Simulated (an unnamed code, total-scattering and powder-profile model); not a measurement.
## Zn₃Pb: G(r) from the structure

Space group P6_3/mmc (no. 194), a = 6.6349 Å, c = 4.1623 Å.

```
site  atom       x       y    z
  2d    Pb     1/3     2/3  3/4
  6h    Zn  0.1379  0.2758  1/4
```

A made-up structure: cell and coordinates come from a r2SCAN relaxation of a made-up starting structure.

Simulated PDF in the usual small-box form: Gaussian pair peaks weighted by bi bj/⟨b⟩² (atomic numbers for X-rays), the baseline −4πρ₀r, resolution damping and a Fourier cut at Qmax. Settings: neutron weights, Uiso Pb 0.0038, Zn 0.0055 Å², Qmax 8 Å⁻¹, Qdamp 0.01 Å⁻¹, Qbroad 0.01 Å⁻¹, δ₂ 2 Å², r up to 10.0 Å.

Predict G(r) up to 10 Å.

| maximum (Å) | G (Å⁻²) | heaviest pairs near it |
| --- | --- | --- |
| 3.17 | 1.8 | Pb–Zn 3.062 Å, 6 per Pb on average |
| 4.25 | 0.6 | Pb–Pb 4.162 to 4.359 Å, 8 per Pb on average; Zn–Zn 4.162 Å, 2 per Zn on average |

Weights bi bj/⟨b⟩² an atom pair: Pb–Pb 2.02, Pb–Zn 1.22, Zn–Zn 0.74.

Further pairs under 3.3 Å, not among the heaviest above: Zn–Zn 2.616 Å, 4 per Zn; Zn–Zn 2.745 Å, 2 per Zn.

Maxima of clear prominence from the shortest distance on, r in Å (G in Å⁻²): 3.17 (1.8), 4.25 (0.6), 5.35 (3.7), 7.37 (1.4), 8.00 (1.3), 9.08 (1.6), 9.81 (0.4).

Partial contributions at the maxima (each with its share of the baseline):

```csv
r (Å),Pb-Pb,Pb-Zn,Zn-Zn
3.15,-0.2,3.2,-1.2
4.25,1.6,-0.3,-0.7
5.35,-0.3,4.8,-0.8
7.35,-0.1,0.8,0.6
8.00,1.4,-0.4,0.3
9.10,-0.8,1.7,0.6
9.80,-0.2,1.7,-1.2
```

Measured cost: 61 s on 4 threads of AMD EPYC 7R13 (Zen 3), shared host (unnamed code, cell relaxation, r2SCAN, Zn3Pb, 8 atoms, k-mesh 5×5×6, cutoff 500 eV).

[Logs are printed without paths, hosts, clocks, repeated set-up lines and the standing remarks that a program may print on its own settings, such as how far it seeks lower states.]

[A formula made up here can match a known compound.]
